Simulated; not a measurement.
(3,1) C nanotube: electronic bands.

Method: DFT PBEsol, plane waves, PAW; bands of a perfect wire at the PBE geometry. Settings: cutoff 420 eV, 1×1×4 k-mesh, Fermi-Dirac occupations, smearing width 0.05 eV, PAW set soft 2.

Electronic bands along the path, in eV, zero at the Fermi level; # counts the bands kept:

| point | #40 | #41 | #42 | #43 | #44 | #45 | #46 | #47 |
| --- | --- | --- | --- | --- | --- | --- | --- | --- |
| Γ | -0.50 | -0.34 | -0.30 | -0.23 | 0.04 | 0.16 | 0.46 | 0.47 |
| halfway | -0.33 | -0.31 | -0.27 | -0.05 | 0.06 | 0.14 | 0.23 | 0.67 |
| Z | -0.32 | -0.32 | -0.04 | -0.04 | 0.09 | 0.09 | 0.56 | 0.56 |

What does this show?

Of the bands kept, 1 crosses the Fermi level on this path. An even count of 208 valence electrons could fill 104 bands, but bands overlap in energy here, so the system is a metal.

The run (SCF and bands, PBEsol, C, 52 atoms, k-mesh 1×1×4, cutoff 420 eV) took 9.5 min on 8 threads of Arm Neoverse V1, shared host.

[Hosts, paths, dates, database ids (printed as entryN), source tags and the programs' standing remarks are cut or masked in the printed files.]
